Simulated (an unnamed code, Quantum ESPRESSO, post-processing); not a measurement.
**Ballistic transmission: Ir(111) with three reversed steps (a thin twin lamella)**

The cell holds 21 atoms: 21 Ir. Cell: a = 2.737 Å, b = 2.737 Å, c = 46.921 Å, α = 90.0°, β = 90.0°, γ = 60.0°. It derives from Ir. Regions: left lead, 9 atoms (9 Ir); channel, 3 atoms (3 Ir); right lead, 9 atoms (9 Ir). The structure is stacked along c, and the current runs across the ab planes.

* method: plane-wave DFT, PBE, GBRV ultrasoft pseudopotentials (and 3 further levels or steps)
* program: Quantum ESPRESSO 7.5, the unnamed code and post-processing
* settings of one run: cutoff 40 Ry, smearing, Marzari-Vanderbilt smearing, smearing width 0.01 Ry, SCF threshold 1.00e-7 Ry, gbrv-pbe-1.5 potentials, 10×10×1 k-mesh, mpi ranks 4, pools 4, omp threads 1
* notes: The program’s warnings: large negative density. The mean rests on 14 distinct points, the heaviest weighing 0.12, and the mesh was not tested, so even the second digit is unsure. The geometry is as built, not relaxed, and the leads are short. Spin-orbit coupling is left out; depending on the atoms that carry the levels of interest, it can split and shift them by tenths of an eV to an eV or more.
* conductance from T at the Fermi level, a cell (G₀ = 2e²/h): 1.16 G₀
* conductance per area: 1390 S/μm²
* lead channels per spin: 1.46
* the same conductance by the unnamed code: 1.12 G₀

The junction conducts 1.16 G₀ a cell at the Fermi level (PBE, GBRV ultrasoft). At the Fermi level the junction passes 80 % of what the leads offer.

Measured cost of this study's runs, whether or not they are used above (PBE, Ir, 21 atoms), on shared hosts:

| program | run | k-mesh | cutoff | hardware | runs | wall time |
| --- | --- | --- | --- | --- | --- | --- |
| unnamed code | SCF and transmission | 10×10×1 | 420 eV | 4 threads of Arm Neoverse V2 | 1 | 20 s |

Each time is that of one step. Some steps read the files of earlier runs, which need not all be listed here.

[Hosts, paths, dates, database ids (printed as entryN), source tags and the programs' standing remarks are cut or masked in the printed files.]

[Maps of the electrostatic potential energy from the unnamed code leave out the sawtooth potential of an applied field or a dipole correction, so their vacuum need not be flat; planar profiles and work functions include it.]
